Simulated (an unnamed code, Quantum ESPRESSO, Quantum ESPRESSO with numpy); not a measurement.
# Quantum ESPRESSO and the unnamed code on the carriers of NaMgBr3 (invented, perovskite type), part 3 of 6

How far can the band-edge numbers of NaMgBr3 (invented, perovskite type) be trusted? Compute them twice, with different programs.

Quantum ESPRESSO 7.5 and the unnamed code; DFT PBE, scalar-relativistic, plane waves, GBRV ultrasoft pseudopotentials (the session's first sound run).

So far. Step 2 (Ground state, Quantum ESPRESSO): At this level the gap is 2.74 eV on the k-mesh of the self-consistent run, which can miss the band edges.

### Step 4. Effective masses, Quantum ESPRESSO

The curvature is taken from levels at small steps around each extremum, in 13 directions and at two step lengths.

Contents of bands.in:

```
&control
  verbosity = 'high'
   calculation = 'bands'
   prefix = 'x'
   outdir = './tmp'
   pseudo_dir = './pseudo'
/
&system
  nbnd = 31
   ibrav = 0
   nat = 5
   ntyp = 3
   ecutwfc = 45.0
   ecutrho = 270.0
   occupations = 'fixed'
/
&electrons
  diago_full_acc = .true.
  diago_thr_init = 1.0d-9
   conv_thr = 1.0d-12
   mixing_beta = 0.7
   electron_maxstep = 100
/
ATOMIC_SPECIES
 Na     22.9898  Na.upf
 Mg     24.3050  Mg.upf
 Br     79.9040  Br.upf
CELL_PARAMETERS angstrom
     5.311130960    0.000000000    0.000000000
     0.000000000    5.311130960    0.000000000
     0.000000000    0.000000000    5.311130960
ATOMIC_POSITIONS crystal
 Na     0.000000000   0.000000000   0.000000000
 Mg     0.500000000   0.500000000   0.500000000
 Br     0.500000000   0.500000000   0.000000000
 Br     0.500000000   0.000000000   0.500000000
 Br     0.000000000   0.500000000   0.500000000
K_POINTS crystal
 159
   0.000000000  0.000000000  0.000000000 1
   0.006762342  0.000000000  0.000000000 1
   0.000000000  0.006762342  0.000000000 1
   0.000000000  0.000000000  0.006762342 1
   0.004781698  0.004781698  0.000000000 1
   0.004781698 -0.004781698  0.000000000 1
   0.004781698  0.000000000  0.004781698 1
   0.004781698  0.000000000 -0.004781698 1
      [... 151 more points cut here ...]
```

Launch:

```
> OMP_NUM_THREADS=1 mpirun -n 4 pw.x -nk 4 -in bands.in > bands.out
```

Output:

```text
[banner, memory and clock lines left out]
Program PWSCF v.7.5

     Atomic positions and unit cell read from directory:
     ./tmp/x.save/

     Message from routine setup:
     using ibrav=0 with symmetry is DISCOURAGED, use correct ibrav instead

     G-vector sticks info

     bravais-lattice index     =            0
     lattice parameter (alat)  =      10.0366  a.u.
     unit-cell volume          =    1011.0151 (a.u.)^3
     number of atoms/cell      =            5
     number of atomic types    =            3
     number of electrons       =        40.00
     number of Kohn-Sham states=           31
     kinetic-energy cutoff     =      45.0000  Ry
     charge density cutoff     =     270.0000  Ry
     Exchange-correlation=  SLA  PW   PBX  PBC
                           (   1   4   3   4   0   0   0)

     celldm(1)=  10.036583  celldm(2)=   0.000000  celldm(3)=   0.000000
     celldm(4)=   0.000000  celldm(5)=   0.000000  celldm(6)=   0.000000

     crystal axes: (cart. coord. in units of alat)
               a(1) = (   1.000000   0.000000   0.000000 )
               a(2) = (   0.000000   1.000000   0.000000 )
               a(3) = (   0.000000   0.000000   1.000000 )

     reciprocal axes: (cart. coord. in units 2 pi/alat)
               b(1) = (  1.000000  0.000000  0.000000 )
               b(2) = (  0.000000  1.000000  0.000000 )
               b(3) = (  0.000000  0.000000  1.000000 )

     PseudoPot. # 1 for Na read from file:
     ./pseudo/Na.upf
     Pseudo is Ultrasoft, Zval =  9.0
     Using radial grid of  819 points,  5 beta functions with:
                l(1) =   0
                l(2) =   0
                l(3) =   1
                l(4) =   1
                l(5) =   2
     Q(r) pseudized with  8 coefficients,  rinner =    1.250   1.250   1.250
                                                       1.250   1.250

     PseudoPot. # 2 for Mg read from file:
     ./pseudo/Mg.upf
     Pseudo is Ultrasoft, Zval = 10.0
     Using radial grid of  821 points,  7 beta functions with:
                l(1) =   0
                l(2) =   0
                l(3) =   0
                l(4) =   1
                l(5) =   1
                l(6) =   2
                l(7) =   2
     Q(r) pseudized with  8 coefficients,  rinner =    1.200   1.200   1.200
                                                       1.200   1.200

     PseudoPot. # 3 for Br read from file:
     ./pseudo/Br.upf
     Pseudo is Ultrasoft + core correction, Zval =  7.0
     Using radial grid of  879 points,  6 beta functions with:
                l(1) =   0
                l(2) =   0
                l(3) =   1
                l(4) =   1
                l(5) =   2
                l(6) =   2
     Q(r) pseudized with  8 coefficients,  rinner =    1.100   1.100   1.100
                                                       1.100   1.100

     atomic species   valence    mass     pseudopotential
     Na                9.00    22.98980     Na( 1.00)
     Mg               10.00    24.30500     Mg( 1.00)
     Br                7.00    79.90400     Br( 1.00)

     48 Sym. Ops., with inversion, found

   Cartesian axes

     site n.     atom                  positions (alat units)
         1        Na     tau(   1) = (   0.0000000   0.0000000   0.0000000  )
         2        Mg     tau(   2) = (   0.5000000   0.5000000   0.5000000  )
         3        Br     tau(   3) = (   0.5000000   0.5000000   0.0000000  )
         4        Br     tau(   4) = (   0.5000000   0.0000000   0.5000000  )
         5        Br     tau(   5) = (   0.0000000   0.5000000   0.5000000  )

   Crystallographic axes

     site n.     atom                  positions (cryst. coord.)
         1        Na     tau(   1) = (  0.0000000  0.0000000  0.0000000  )
         2        Mg     tau(   2) = (  0.5000000  0.5000000  0.5000000  )
         3        Br     tau(   3) = (  0.5000000  0.5000000  0.0000000  )
         4        Br     tau(   4) = (  0.5000000  0.0000000  0.5000000  )
         5        Br     tau(   5) = (  0.0000000  0.5000000  0.5000000  )

     number of k points=   159
                       cart. coord. in units 2pi/alat
        k(    1) = (   0.0000000   0.0000000   0.0000000), wk =   0.0125786
        k(    2) = (   0.0067623   0.0000000   0.0000000), wk =   0.0125786
        k(    3) = (   0.0000000   0.0067623   0.0000000), wk =   0.0125786
        k(    4) = (   0.0000000   0.0000000   0.0067623), wk =   0.0125786
        k(    5) = (   0.0047817   0.0047817   0.0000000), wk =   0.0125786
        k(    6) = (   0.0047817  -0.0047817   0.0000000), wk =   0.0125786
        [...]

                       cryst. coord.
        k(    1) = (   0.0000000   0.0000000   0.0000000), wk =   0.0125786
        k(    2) = (   0.0067623   0.0000000   0.0000000), wk =   0.0125786
        k(    3) = (   0.0000000   0.0067623   0.0000000), wk =   0.0125786
        k(    4) = (   0.0000000   0.0000000   0.0067623), wk =   0.0125786
        k(    5) = (   0.0047817   0.0047817   0.0000000), wk =   0.0125786
        k(    6) = (   0.0047817  -0.0047817   0.0000000), wk =   0.0125786
        [...]

     Dense  grid:    75445 G-vectors     FFT dimensions: (  54,  54,  54)

     Smooth grid:    41347 G-vectors     FFT dimensions: (  45,  45,  45)

     The potential is recalculated from file :
     ./tmp/x.save/charge-density

     Starting wfcs are   22 randomized atomic wfcs +    9 random wfcs

     Band Structure Calculation
     Davidson diagonalization with overlap

     Computing kpt #:     1  of    40 on this pool

     Computing kpt #:     2  of    40 on this pool

     Computing kpt #:     3  of    40 on this pool

     Computing kpt #:     4  of    40 on this pool

     Computing kpt #:     5  of    40 on this pool

     Computing kpt #:     6  of    40 on this pool
     c_bands:  1 eigenvalues not converged

     Computing kpt #:     7  of    40 on this pool

     Computing kpt #:     8  of    40 on this pool
     c_bands:  1 eigenvalues not converged

     Computing kpt #:     9  of    40 on this pool
     c_bands:  1 eigenvalues not converged

     Computing kpt #:    10  of    40 on this pool
     c_bands:  1 eigenvalues not converged

     Computing kpt #:    11  of    40 on this pool

     Computing kpt #:    12  of    40 on this pool

     Computing kpt #:    13  of    40 on this pool

     Computing kpt #:    14  of    40 on this pool

     Computing kpt #:    15  of    40 on this pool

     Computing kpt #:    16  of    40 on this pool

[...]
c_bands:  1 eigenvalues not converged

[...]
c_bands:  1 eigenvalues not converged

[...]
c_bands:  1 eigenvalues not converged

[...]
Computing kpt #:    33  of    40 on this pool

     Computing kpt #:    34  of    40 on this pool

     Computing kpt #:    35  of    40 on this pool

     Computing kpt #:    36  of    40 on this pool

     Computing kpt #:    37  of    40 on this pool

     Computing kpt #:    38  of    40 on this pool

     Computing kpt #:    39  of    40 on this pool

     Computing kpt #:    40  of    40 on this pool

     ethr =  1.00E-09,  avg # of iterations = 67.9

     End of band structure calculation

          k = 0.0000 0.0000 0.0000 (  5137 PWs)   bands (ev):

   -73.1657 -49.7445 -39.9291 -39.9291 -39.9291 -21.6438 -21.6438 -21.6438
   -11.9337 -11.1797 -11.1797  -1.2288  -1.2288  -1.2288   1.0765   1.0765
     1.0765   1.3437   1.3437   1.3437   4.6162   5.0798   8.9198   8.9198
     8.9198   8.9254   8.9254  11.3746  11.3746  11.3746  13.5030

          k = 0.0068 0.0000 0.0000 (  5137 PWs)   bands (ev):

   -73.1657 -49.7445 -39.9291 -39.9291 -39.9291 -21.6438 -21.6438 -21.6438
   -11.9336 -11.1798 -11.1797  -1.2287  -1.2287  -1.2287   1.0763   1.0763
     1.0764   1.3430   1.3436   1.3436   4.6172   5.0803   8.9199   8.9202
     8.9202   8.9253   8.9260  11.3741  11.3742  11.3742  13.5017

          k = 0.0000 0.0068 0.0000 (  5137 PWs)   bands (ev):

   -73.1657 -49.7445 -39.9291 -39.9291 -39.9291 -21.6438 -21.6438 -21.6438
   -11.9336 -11.1798 -11.1797  -1.2287  -1.2287  -1.2287   1.0763   1.0763
     1.0764   1.3430   1.3436   1.3436   4.6172   5.0803   8.9199   8.9202
     8.9202   8.9253   8.9260  11.3741  11.3742  11.3742  13.5017

          k = 0.0000 0.0000 0.0068 (  5137 PWs)   bands (ev):

   -73.1657 -49.7445 -39.9291 -39.9291 -39.9291 -21.6438 -21.6438 -21.6438
   -11.9336 -11.1798 -11.1797  -1.2287  -1.2287  -1.2287   1.0763   1.0763
     1.0764   1.3430   1.3436   1.3436   4.6172   5.0803   8.9199   8.9202
     8.9202   8.9253   8.9260  11.3741  11.3742  11.3742  13.5017

     [... levels at further points cut ...]
          k = 0.0146-0.0146-0.0146 (  5155 PWs)   bands (ev):

   -73.1657 -49.7445 -39.9291 -39.9291 -39.9291 -21.6438 -21.6438 -21.6438
   -11.9327 -11.1802 -11.1802  -1.2317  -1.2253  -1.2253   1.0734   1.0734
     1.0779   1.3323   1.3428   1.3428   4.6292   5.0870   8.9219   8.9253
     8.9253   8.9295   8.9295  11.3541  11.3763  11.3763  13.4966

     XML data file, pseudopotentials, collected wavefunctions
```

Numbers from this step:

- gap: 2.744 eV
- least direct gap at the extrema: 3.272 eV

Principal masses from central differences at 0.008 and 0.03 1/Å; none where several bands meet, where no mass tensor could be fitted or where the gap at the point is too small for a parabola; 0.04 and 0.08 1/Å away from Γ, extrapolated to zero step, since the plane-wave count jumps with k. Band extrema:

```
      band  point    k1    k2    k3  valleys in the zone  degeneracy  E - E_VBM (eV)  direct gap there (eV)  m1 (m_e)  m2 (m_e)  m3 (m_e)  DOS mass of one valley (m_e)  conductivity mass (m_e)  non-parabolicity (1/eV)
conduction      Γ     0     0     0                    1           1           2.744                  3.272     0.264     0.264     0.264                         0.264                    0.264                        -
   valence      R  -0.5  -0.5  -0.5                    1           3               0                  3.886         -         -         -                             -                        -                        -
   valence      Γ     0     0     0                    1           3         -0.5283                  3.272         -         -         -                             -                        -                        -
```

Cartesian directions of the cell. Directional masses, by row:

```
      band  point  branch from the edge  offset from the edge (eV)  m along 100 (m_e)  m along 010 (m_e)  m along 001 (m_e)  m along 110 (m_e)  m along 101 (m_e)  m along 011 (m_e)  m along 111 (m_e)
conduction      Γ                     1                          0              0.264              0.264              0.264              0.264              0.264              0.264              0.264
   valence      R                     1                          0               45.3               45.3               45.3               2.29               2.29               2.29               1.74
   valence      R                     2                          0              0.723              0.723              0.723               1.03               1.03               1.03              0.903
   valence      R                     3                          0              0.723              0.723              0.723              0.723              0.723              0.723              0.903
   valence      Γ                     1                          0               1.92               1.92               1.92               7.38               7.38               7.38               3.85
   valence      Γ                     2                          0               1.92               1.92               1.92               1.91               1.91               1.91               3.85
   valence      Γ                     3                          0              0.353              0.353              0.353               0.31               0.31               0.31              0.298
```

The refined gap is 2.744 eV, within a few meV of the value on the ground-state mesh. The valence top is threefold here, which spin–orbit coupling would split.

### Step 5. Transport from the interpolated bands, Quantum ESPRESSO

The bands are interpolated by star functions and summed on a fine mesh. With rigid bands and one relaxation time τ, the Seebeck coefficient is free of τ and the conductivities scale with it.

This step: DFT PBE, scalar-relativistic, plane waves, GBRV ultrasoft pseudopotentials (Quantum ESPRESSO with numpy post-processing).

This step gave:

```yaml
hole_density_of_states_mass_at_300_k: 6.43 m_e, all valleys
electron_density_of_states_mass_at_300_k: 0.264 m_e, all valleys; rough where light
gap_used: 2.744 eV
```

Mean of the diagonal. Table of Seebeck coefficient by n-type doping:

```
n-type doping (cm^-3)  300 K (μV/K)  600 K (μV/K)  900 K (μV/K)
               1.0e17          -518          -612          -670
               1.0e18          -322          -415          -472
               3.0e18          -233          -322          -378
               1.0e19          -144          -224          -278
               3.0e19         -81.1          -144          -193
               1.0e20         -39.2         -78.9          -118
               3.0e20         -27.9         -54.9         -81.9
               1.0e21         -18.6         -36.4         -53.8
```

Mean of the diagonal. Table of Seebeck coefficient by p-type doping:

```
p-type doping (cm^-3)  300 K (μV/K)  600 K (μV/K)  900 K (μV/K)
               1.0e17           903           967          1005
               1.0e18           704           769           807
               3.0e18           610           674           712
               1.0e19           506           570           608
               3.0e19           412           476           514
               1.0e20           308           372           410
               3.0e20           215           278           316
               1.0e21           118           177           214
```

Settings: bands on 10×10×10 points, 416 star functions (5 a point), sums on 70×70×70; no shift of the gap.

### Step 6. Deformation potentials, Quantum ESPRESSO

Levels of different cells share no zero. Differences between bands need none; single edges are taken against the potential at the nuclei and a deep semicore band.

This step gave:

- bulk modulus: 25.9 GPa
- conduction volume potential: -1.541 eV, from the deepest semicore band
- valence volume potential: 2.342 eV, from the deepest semicore band
- C11: 46.7 GPa
- C12: 15.6 GPa
- C44: 11.6 GPa
- effective acoustic potentials: 1.54 eV, electrons, as the scattering model takes them: the volume part, with a shear part where a uniaxial potential or b and d were obtained; below cubic symmetry the r.m.s. over the strain directions that were run, each counted once
- volume deformation potential of the gap: -3.883 eV, dE_gap/dlnV
- pressure coefficient of the gap: 149.7 meV/GPa

Central differences at +-0.01; hydro per unit volume strain; trig: xy = yz = xz; mean over a degenerate set; potential at the nuclei: smooth potential under a Gaussian of 0.2 Å, mean over atoms; neither reference gives absolute potentials. Deformation, by row:

```
strain        band  point  kx (Å⁻¹)  ky (Å⁻¹)  kz (Å⁻¹)  dE/d(strain), from the electrostatic potential at the nuclei (eV)  the same from the deepest semicore band (eV)  lowest branch less the mean (eV)  highest branch less the mean (eV)
 hydro  conduction      Γ         0         0         0                                                             -3.914                                        -1.541                                 -                                  -
 hydro     valence      R    -0.592    -0.592    -0.592                                                             -0.031                                         2.342                                 0                                  0
    zz  conduction      Γ         0         0         0                                                             -3.935                                        -1.563                                 -                                  -
    zz     valence      R    -0.592    -0.592    -0.592                                                             -0.027                                         2.344                            -0.833                              1.666
  trig  conduction      Γ         0         0         0                                                              0.004                                         0.006                                 -                                  -
  trig     valence      R    -0.592    -0.592    -0.592                                                             -0.002                                             0                            -1.124                              0.562
```

One per cent more volume, by uniform scaling, moves the gap of 2.74 eV by -39 meV.

(Part 3 of 6 ends here.)

[Launcher and loader lines and one remark on files are left out of these logs.]

[Logs are printed without paths, hosts, clocks, repeated set-up lines and the standing remarks that a program may print on its own settings, such as how far it seeks lower states.]

[Hosts, paths, dates, database ids (printed as entryN), source tags and the programs' standing remarks are cut or masked in the printed files.]
